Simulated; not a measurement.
**Magnetic state of Mo/1 ML Cr on Mo(001), 2 substrate layers from several starts**

A self-consistent run ends on one state, which hangs on the start. Several orders of Mo/1 ML Cr on Mo(001), 2 substrate layers are therefore started and their energies compared.

Program: an electronic-structure code. Level of theory: PBE; plane-wave spin-polarised DFT, collinear, PAW, self-consistent single point; PAW set soft_1. Results are calculated unless marked as measured.

### Step 1. The structure

The cell holds 4 atoms: 3 Mo and 1 Cr. Its edges and angles: a = 3.147 Å, b = 3.147 Å, c = 18.424 Å, α = 90.0°, β = 90.0°, γ = 90.0°. pseudomorphic film on the measured substrate lattice, hard-sphere layer spacings, unrelaxed, 14 A of vacuum. Vacuum lies along c.

### Step 2. Order 1, typed as ferro +

The density is converged from the given moments; the state reached depends on that start.

All moments start parallel, the simplest order.

input.yaml reads:

```yaml
crystal:
  lattice:
    - [3.14683, 0.0, 0.0]
    - [0.0, 3.14683, 0.0]
    - [0.0, 0.0, 18.42449]
  atoms:
    - { symbol: Mo, position: [0.0, 0.0, 0.379929] }
    - { symbol: Mo, position: [0.5, 0.5, 0.465327] }
    - { symbol: Cr, position: [0.0, 0.0, 0.542699], spin: 2.5 }
    - { symbol: Mo, position: [0.5, 0.5, 0.620071] }
magnetization:
  spin_polarized: true
kpoints:
  mp_grid: { grid: [14, 14, 1] }
hamiltonian:
  xc: pbe
  pseudopotentials: { kind: paw, paw: { folder: soft_1 } }
scf:
  occupations: { method: fermi_dirac, width: 0.15 }
  lower_state_search: "off"
checkpoint:
  write: ground.run
  compress: false
  write_wavefunctions: false
  write_every: 100000
output:
  write_density: true
  write_potential: true
  elf: true
  volumetric_format: npy
```

Started as:

```bash
> dft run input.yaml --threads 4 --pin off --max-ram 8192MiB --backend cpu --events-out ev --progress --plain --runs-dir out
```

Numbers of over 12 decimals in the logs are rounded to 6 here.

Output:

```text
band count auto-derived: 37 (N_el = 56.0; filled up to band 28; 36 by the electrons, moments and atoms)
Engine: dft, aarch64-unknown-linux-gnu
Pseudopotentials: kind: paw
Pseudopotential: Mo, paw, valence charge 14, recommended cutoff 420 eV (normal), soft_1/Mo.paw
Pseudopotential: Cr, paw, valence charge 14, recommended cutoff 420 eV (normal), soft_1/Cr.paw
Functional definition: PBE
  parameter kappa = 0.804
  parameter beta = 0.066725
  exchange = pbe_x(kappa = kappa, mu = beta*pi^2/3)
  correlation = pbe_c(beta = beta)
Crystal: 4 atoms, lattice volume = 182.449 Å³
Basis set: ecut = 420 eV, 3597 PW (Γ)
Bands: 37, of which v1, the nominal top of the filled ones, is band 28 counted from 1 (27 counted from 0)
Symmetry: 8 space group operations
Space group: P4mm (ITA 99), of the structure as read, at distance tolerance 5.7e-5 Å
Magnetic group: BNS 99.163 (UNI 823), of the structure as read, at distance tolerance 5.7e-5 Å
k-points: 36 of 196
Non-local potential: Mo, projectors of the file, l = 0: 3, l = 1: 2, l = 2: 2, l = 3: 1
Non-local potential: Cr, projectors of the file, l = 0: 3, l = 1: 2, l = 2: 3, l = 3: 1
PAW form: soft (Blöchl's): semilocal exchange-correlation on the pseudo side does not see the compensation charge
PAW one-centre angular grid: Mo, 590 points (default); XC on 64 Gauss nodes
PAW one-centre angular grid: Cr, 590 points (default); XC on 64 Gauss nodes
Initial density: superposition of atomic densities (neutral atoms: chi_scale 0, normalization atom)
Starting moments: Σ|m| = 2.5 μB on 1 of 4 sites
Initial wavefunctions: pseudopotential atomic-orbital guess
Functional: x = pbe(κ = 0.804, μ = 0.219515), c = pbe(β = 0.066725)
SCF iter   1: F=—  HF=-18245.997469 eV  |F-HF|=—  |Δ(HF+E_count)|=         —  Δρ=7.43e-2 (↑7.43e-2 ↓3.14e-2)  dr2=2.71e1  dr2_m=2.37e0  M=0.803 μB ∫|m|=1.532 μB  β_m=0.30  ethr=3.10e-3  ⟨swp⟩=8.0  Hψ=12196  notcnv=0
preconditioner: auto → LDOS  [metal: Δε(μ)=0.013 eV  Ē_g=4.386 eV  σ=0.150 eV  W_gap=0.02  n_scr=32 (ndim 8)  ℏωp=13.5 eV  f_vac=0.548  D(μ)=5.07/eV (n_scr^D=32)]
spin=Collinear: LDOS preconditioning applied to the charge; magnetization (m = ρ↑ − ρ↓) channel mixes plain (no charge-response kernel on spin).
SCF iter   2: F=—  HF=-18242.228237 eV  |F-HF|=—  |Δ(HF+E_count)|=    3.77e0  Δρ=3.82e-2 (↑3.82e-2 ↓2.24e-2)  dr2=6.44e0  dr2_m=9.71e-1  M=0.794 μB ∫|m|=1.644 μB  β_m=0.30  ethr=3.10e-3  ⟨swp⟩=3.0  Hψ=6274  notcnv=0
SCF iter   3: F=—  HF=-18241.322362 eV  |F-HF|=—  |Δ(HF+E_count)|=   9.06e-1  Δρ=1.92e-2 (↑1.73e-2 ↓1.92e-2)  dr2=7.34e-1  dr2_m=4.45e-1  M=0.756 μB ∫|m|=1.725 μB  β_m=0.30  ethr=3.10e-3  ⟨swp⟩=3.2  Hψ=6135  notcnv=0
SCF iter   4: F=—  HF=-18241.391435 eV  |F-HF|=—  |Δ(HF+E_count)|=   6.91e-2  Δρ=2.16e-2 (↑2.16e-2 ↓1.08e-2)  dr2=5.28e-1  dr2_m=4.08e-1  M=0.580 μB ∫|m|=1.604 μB  β_m=0.30  ethr=1.31e-3  ⟨swp⟩=2.5  Hψ=4191  notcnv=0
SCF iter   5: F=—  HF=-18241.417548 eV  |F-HF|=—  |Δ(HF+E_count)|=   2.61e-2  Δρ=1.44e-2 (↑1.44e-2 ↓1.08e-2)  dr2=1.93e-1  dr2_m=2.53e-1  M=0.503 μB ∫|m|=1.573 μB  β_m=0.30  ethr=9.44e-4  ⟨swp⟩=1.8  Hψ=3245  notcnv=0
SCF iter   6: F=—  HF=-18241.456213 eV  |F-HF|=—  |Δ(HF+E_count)|=   3.87e-2  Δρ=1.09e-2 (↑9.27e-3 ↓1.09e-2)  dr2=9.43e-3  dr2_m=1.69e-1  M=0.432 μB ∫|m|=1.532 μB  β_m=0.30  ethr=3.44e-4  ⟨swp⟩=1.3  Hψ=2907  notcnv=0
SCF iter   7: F=—  HF=-18241.476238 eV  |F-HF|=—  |Δ(HF+E_count)|=   2.00e-2  Δρ=9.29e-3 (↑9.29e-3 ↓8.63e-3)  dr2=2.18e-3  dr2_m=1.34e-1  M=0.354 μB ∫|m|=1.471 μB  β_m=0.30  ethr=1.68e-5  ⟨swp⟩=2.4  Hψ=3990  notcnv=0
SCF iter   8: F=—  HF=-18241.492883 eV  |F-HF|=—  |Δ(HF+E_count)|=   1.66e-2  Δρ=7.96e-3 (↑7.41e-3 ↓7.96e-3)  dr2=1.37e-3  dr2_m=9.86e-2  M=0.298 μB ∫|m|=1.422 μB  β_m=0.30  ethr=3.90e-6  ⟨swp⟩=2.2  Hψ=4451  notcnv=0
SCF iter   9: F=—  HF=-18241.504978 eV  |F-HF|=—  |Δ(HF+E_count)|=   1.21e-2  Δρ=6.94e-3 (↑6.94e-3 ↓6.65e-3)  dr2=2.63e-4  dr2_m=7.72e-2  M=0.246 μB ∫|m|=1.370 μB  β_m=0.30  ethr=2.44e-6  ⟨swp⟩=2.0  Hψ=3606  notcnv=0
SCF iter  10: F=—  HF=-18241.514430 eV  |F-HF|=—  |Δ(HF+E_count)|=   9.45e-3  Δρ=6.07e-3 (↑6.07e-3 ↓5.87e-3)  dr2=1.53e-4  dr2_m=5.96e-2  M=0.205 μB ∫|m|=1.323 μB  β_m=0.30  ethr=4.70e-7  ⟨swp⟩=3.0  Hψ=5292  notcnv=0
[...]
spin-set hold released at iteration 10 (site moments contracting): the magnetisation degrees of freedom join the quasi-Newton model from the next iteration; the mixer history was flushed
[...]
SCF iter  19: F=—  HF=-18241.560096 eV  |F-HF|=—  |Δ(HF+E_count)|=   2.85e-5  Δρ=5.74e-5 (↑5.56e-5 ↓5.74e-5)  dr2=9.67e-6  dr2_m=3.68e-6  M=0.016 μB ∫|m|=0.024 μB  β_m=0.94  ethr=7.42e-9  ⟨swp⟩=3.1  Hψ=6223  notcnv=0
SCF iter  20: F=—  HF=-18241.560103 eV  |F-HF|=—  |Δ(HF+E_count)|=   7.34e-6  Δρ=3.50e-5 (↑3.23e-5 ↓3.50e-5)  dr2=6.48e-7  dr2_m=1.76e-6  M=0.011 μB ∫|m|=0.017 μB  β_m=0.97  ethr=7.42e-9  ⟨swp⟩=2.7  Hψ=5768  notcnv=0
SCF iter  21: F=—  HF=-18241.560109 eV  |F-HF|=—  |Δ(HF+E_count)|=   5.47e-6  Δρ=2.11e-5 (↑2.00e-5 ↓2.11e-5)  dr2=1.47e-6  dr2_m=3.87e-7  M=0.005 μB ∫|m|=0.008 μB  β_m=0.99  ethr=1.16e-9  ⟨swp⟩=3.4  Hψ=6193  notcnv=0
SCF iter  22: F=—  HF=-18241.560110 eV  |F-HF|=—  |Δ(HF+E_count)|=   1.26e-6  Δρ=1.04e-5 (↑7.62e-6 ↓1.04e-5)  dr2=5.24e-7  dr2_m=4.08e-8  M=0.001 μB ∫|m|=0.002 μB  β_m=0.91  ethr=1.16e-9  ⟨swp⟩=3.0  Hψ=5590  notcnv=0
SCF iter  23: F=—  HF=-18241.560110 eV  |F-HF|=—  |Δ(HF+E_count)|=   1.12e-7  Δρ=4.75e-6 (↑3.01e-6 ↓4.75e-6)  dr2=1.12e-7  dr2_m=5.34e-9  M=0.000 μB ∫|m|=0.001 μB  β_m=0.81  ethr=9.36e-10  ⟨swp⟩=2.3  Hψ=4029  notcnv=0
iter 24 did not close the SCF: its close was put off for a magnetic moment that had not settled (scf_convergence_deferred on its scf_iter line)
SCF iter  24: F=-18241.560110 eV  HF=-18241.560110 eV  |F-HF|=9.06e-10  |Δ(HF+E_count)|=   1.84e-9  Δρ=1.51e-6 (↑1.16e-6 ↓1.51e-6)  dr2=5.57e-9  dr2_m=2.02e-9  M=-0.000 μB ∫|m|=0.001 μB  β_m=0.90  ethr=1.79e-10  ⟨swp⟩=4.5  Hψ=6871  notcnv=0
iter 25 did not close the SCF: its close was put off for a magnetic moment that had not settled (scf_convergence_deferred on its scf_iter line)
SCF iter  25: F=-18241.560110 eV  HF=-18241.560110 eV  |F-HF|=1.30e-9  |Δ(HF+E_count)|=   1.41e-8  Δρ=6.52e-7 (↑6.52e-7 ↓4.31e-7)  dr2=1.78e-9  dr2_m=1.75e-10  M=0.000 μB ∫|m|=0.000 μB  β_m=0.86  ethr=9.95e-12  ⟨swp⟩=1.2  Hψ=8736  notcnv=0
SCF iter  26: F=-18241.560110 eV  HF=-18241.560110 eV  |F-HF|=1.93e-10  |Δ(HF+E_count)|=  8.08e-10  Δρ=2.86e-7 (↑1.83e-7 ↓2.86e-7)  dr2=2.49e-10  dr2_m=5.44e-11  M=0.000 μB ∫|m|=0.000 μB  ethr=3.19e-12  ⟨swp⟩=1.1  Hψ=8296  notcnv=0
WARN: the starting moments were not kept: the SCF closed with an absolute magnetisation of 1.2e-4 μB, where they sum to 2.5 μB in size (1 site). That is at most 0.1 of that sum. Measured as dr2_m measures the in/out step, that magnetisation stands 1.2e-9 eV from none, at or under the dr2_threshold of 1.0e-7 eV: it is no larger than a step whose dr2_m would equal this threshold. The system may hold no moment; this SCF [...]
SCF 1 converged in 26 iterations: F = -18241.560110 eV  dr2 = 2.49e-10
  greatest PAW one-centre occupation: 1.000 electrons in one spin orbital (limit 2), on the Cr atom at site 2 (counted from 0), in its partial waves of l = 0
WARN: The output density's exchange-correlation potential varies sharply where the density is thin. Do not read a vacuum level from v_tot or v_xc, or from such a field of the output density. On a cell that repeats whose density bears no net charge and no dipole along the vacuum's axis use v_es (v_loc + v_h of the components); under efield.dipole_correction with no amplitude use v_es + v_field, which holds any externa [...]
SCF converged after 26 iterations
Magnetization: 0.0000 μB (28.0000 up, 28.0000 down)
Absolute magnetization: 0.0001 μB (∫|ρ↑−ρ↓|, with the PAW one-centre terms)
Spin contamination: 0.0000 ħ² per cell (⟨S²⟩ above its minimum at these occupations)
Per-site moments (μB) at R_I (Å): [(-2.6196494757605044e-5, 1.124159), (5.562928158920434e-6, 1.090080), (-1.5564224258878922e-5, 1.090080), (3.7228844467062524e-5, 1.090080)]
Free energy (F): -18241.560110 eV
Harris-Foulkes:  -18241.560110 eV  (|F-HF|=1.93e-10)
Internal energy: -18241.121458 eV  (E = F + TS)
E sigma→0 (E₀):  -18241.340784 eV
Entropy (-TS):   -0.438652 eV (-109.663 meV/atom)
Fermi energy:    4.050708 eV
--- Per-component energies (eV) ---
  E_band       = -1216.020791
  E_kinetic    = 1557.195691
  E_local      = -44776.720548  (includes V_loc(G=0)·N_el)
  E_nonlocal   = 492.068858
  E_hartree    = 21529.027147
  E_xc         = -636.980957
  E_vxc        = -796.286776  (∫ρ·V_xc dr)
  E_paw        = -10854.965733  (= ΣΔE_a)
  E_vpaw       = -750.333498  (= ΣTr[D̂ρ^β])
  E_aug_tail   = 0.000938  (compensation charges beyond the density's cutoff)
  E_ewald      = 14449.253147
  E_smearing   = -0.438652  (= −TS)
  E_closure    = 0.000000  (closes the sum)
  Σ components = -18241.560110   (vs F -18241.560110, Δ=0.00e0)
--- Band table (eV; the first three rows and the last of 72) ---
  k-point 0 ↑: bands = [... 24 lower, 3.2874, 3.2956, 3.5374, 3.5374, 3.8713, 4.1262, 4.6691, 4.8172, ... 5 higher]
  k-point 1 ↑: bands = [... 24 lower, 3.2466, 3.4160, 3.5978, 3.6432, 4.0152, 4.0537, 4.3775, 4.9407, ... 5 higher]
  k-point 2 ↑: bands = [... 24 lower, 2.9885, 3.3142, 3.6852, 3.7815, 4.0403, 4.1613, 4.4083, 5.1034, ... 5 higher]
  k-point 35 ↓: bands = [... 24 lower, 2.7619, 2.7619, 4.9412, 4.9414, 5.0501, 5.4797, 5.4797, 5.7363, ... 5 higher]
```

It took 31 s on 4 threads of Arm Neoverse V1, shared host; peak memory 0.81 GiB.

The site moment vanishes on all atoms.

The run ends non-magnetic by the rule used here (no moment over 0.15 μB; the largest is 0.000).

Valence density in the ca plane at fractional y = 0.000, with atoms of Mo and Cr within 0.2 Å of it. It is the smooth field of the valence electrons, not physical close to the nuclei.

Ten steps, logarithmic in the rise over the least value, from '0' (0 e/Å³) to '9' (17 e/Å³), each cell a mean:
```
00000000000000267752225896211000000000000000
00000000000000145542223553211000000000000000
00000000000000112222112222111000000000000000
00000000000000011121111111111100000000000000
00000000000000011222111111111000000000000000
00000000000000124432222332211000000000000000
00000000000000257752224775211000000000000000
00000000000000368863226997211000000000000000
```
Columns run along c (18.4 Å), rows up along a (3.1 Å). Atoms in or near the plane, at fractional coordinates: Mo at (0.38, 0.00), Cr at (0.54, 0.00).

ELF in the ca plane at fractional y = 0.000, with atoms of Mo and Cr within 0.2 Å of it. It is the smooth field of the valence electrons, not physical close to the nuclei.

Ten even steps from '0' (0.00) to '9' (0.86), each cell a mean:
```
00000000000000277762423884135432110000000000
00000000000001256643532332354432110000000000
00000000000011122234443113444332100000000000
00000000000122333344445444443332100000000000
00000000000112222244444324444332100000000000
00000000000011134334542112454332100000000000
00000000000000268753433663245432110000000000
00000000000000375662313995135432210000000000
```
Columns run along c (18.4 Å), rows up along a (3.1 Å). Atoms in or near the plane, at fractional coordinates: Mo at (0.38, 0.00), Cr at (0.54, 0.00).

### Step 3. Order 2, typed as antiferro q=(1/2,1/2,0) +−

Wavevectors q are in fractions of the reciprocal vectors of the first cell as typed.

Opposed moments come next; the k mesh has the same density, so that energies compare.

This order needs a doubled cell of 8 atoms.

input.yaml, the sections that differ from step 2:

```yaml
crystal:
  lattice:
    - [6.29366, 0.0, 0.0]
    - [3.14683, 3.14683, 0.0]
    - [0.0, 0.0, 18.42449]
  atoms:
    - { symbol: Mo, position: [0.0, 0.0, 0.379929] }
    - { symbol: Mo, position: [0.5, 0.0, 0.379929] }
    - { symbol: Mo, position: [0.0, 0.5, 0.465327] }
    - { symbol: Mo, position: [0.5, 0.5, 0.465327] }
    - { symbol: Cr, position: [0.0, 0.0, 0.542699], spin: 2.5 }
    - { symbol: Cr, position: [0.5, 0.0, 0.542699], spin: -2.5 }
    - { symbol: Mo, position: [0.0, 0.5, 0.620071] }
    - { symbol: Mo, position: [0.5, 0.5, 0.620071] }
kpoints:
  mp_grid: { grid: [7, 14, 1] }
# magnetization, hamiltonian, scf, checkpoint: as in step 2
# output: removed
```

Output:

```text
[...]
Crystal: 8 atoms, lattice volume = 364.898 Å³
Basis set: ecut = 420 eV, 7189 PW (Γ)
Bands: 73, of which v1, the nominal top of the filled ones, is band 56 counted from 1 (55 counted from 0)
[... 1 set-up line as in the run before ...]
[...]
k-points: 20 of 98
[...]
Starting moments: Σ|m| = 5 μB on 2 of 8 sites
Starting magnetic order: antiferromagnet; a translation exchanges its spin sublattices: spin-degenerate at every k-point
[...]
the translation (0.5, 0, 0) carries every atom to within crystal.symmetry.tolerance of an atom of its element with the starting moment reversed, but both spin channels are solved: the dense FFT box has an odd point count along it
SCF iter   1: F=—  HF=-36492.037452 eV  |F-HF|=—  |Δ(HF+E_count)|=         —  Δρ=5.70e-2 (↑5.70e-2 ↓5.70e-2)  dr2=5.43e1  dr2_m=4.74e0  M=0.000 μB ∫|m|=2.752 μB  β_m=0.30  ethr=3.10e-3  ⟨swp⟩=8.4  Hψ=13093  notcnv=0
[...]
SCF iter  23: F=-36483.120214 eV  HF=-36483.120214 eV  |F-HF|=1.89e-10  |Δ(HF+E_count)|=   1.87e-8  Δρ=2.44e-7 (↑1.34e-7 ↓2.44e-7)  dr2=2.72e-10  dr2_m=6.99e-11  M=-0.000 μB ∫|m|=0.000 μB  ethr=2.77e-12  ⟨swp⟩=1.0  Hψ=9455  notcnv=0
[...]
SCF 1 converged in 23 iterations: F = -36483.120214 eV  dr2 = 2.72e-10
[...]
SCF converged after 23 iterations
Magnetization: -0.0000 μB (56.0000 up, 56.0000 down)
Absolute magnetization: 0.0002 μB (∫|ρ↑−ρ↓|, with the PAW one-centre terms)
[...]
Per-site moments (μB) at R_I (Å): [(-7.336100770680034e-6, 1.124159), (-1.7567995566852248e-5, 1.124159), (5.990631766146167e-6, 1.090080), (5.990631766167735e-6, 1.090080), (-1.8644295078205146e-5, 1.090080), (-2.540471772562041e-5, 1.090080), (2.328071885924021e-5, 1.090080), (2.328071885923825e-5, 1.090080)]
Free energy (F): -36483.120214 eV
[...]
Internal energy: -36482.242910 eV  (E = F + TS)
E sigma→0 (E₀):  -36482.681562 eV
Entropy (-TS):   -0.877305 eV (-109.663 meV/atom)
Fermi energy:    4.050707 eV
[...]
```

Elapsed: 57 s, on 4 threads; peak memory 1.3 GiB; 3.7 min of CPU time.

The site moment vanishes on all atoms.

The run ends non-magnetic by the rule used here (no moment over 0.15 μB; the largest is 0.000).

### Step 4. Results

| Item | Value |
| --- | --- |
| lowest state found | non-magnetic |
| starts that kept a moment | 0 of 2 |

**Reading.** None of the 2 starts keeps a moment, so these runs find no magnetism at this level; orders in larger cells may still exist. The runs' energies spread over under 0.001 meV an atom.

Caveats: Only free energies at a smearing of 0.15 eV are compared; with states at the Fermi level the differences shift at zero width. Only 1 distinct collinear end states were compared; further patterns, canted and longer-period orders are not in the ranking. The program's own search for lower states was off in the run that this rests on.

[Logs and program files are shortened in this print: banners, set-up blocks, solver, clock and traceback lines can be left out without a mark of their own.]

[Logs are printed without paths, hosts, clocks, repeated set-up lines and the standing remarks that a program may print on its own settings, such as how far it seeks lower states.]

[Hosts, paths, dates, database ids (printed as entryN), source tags and the programs' standing remarks are cut or masked in the printed files.]

[Where a cell is said to come from a database of computed structures, the database is the Materials Project.]
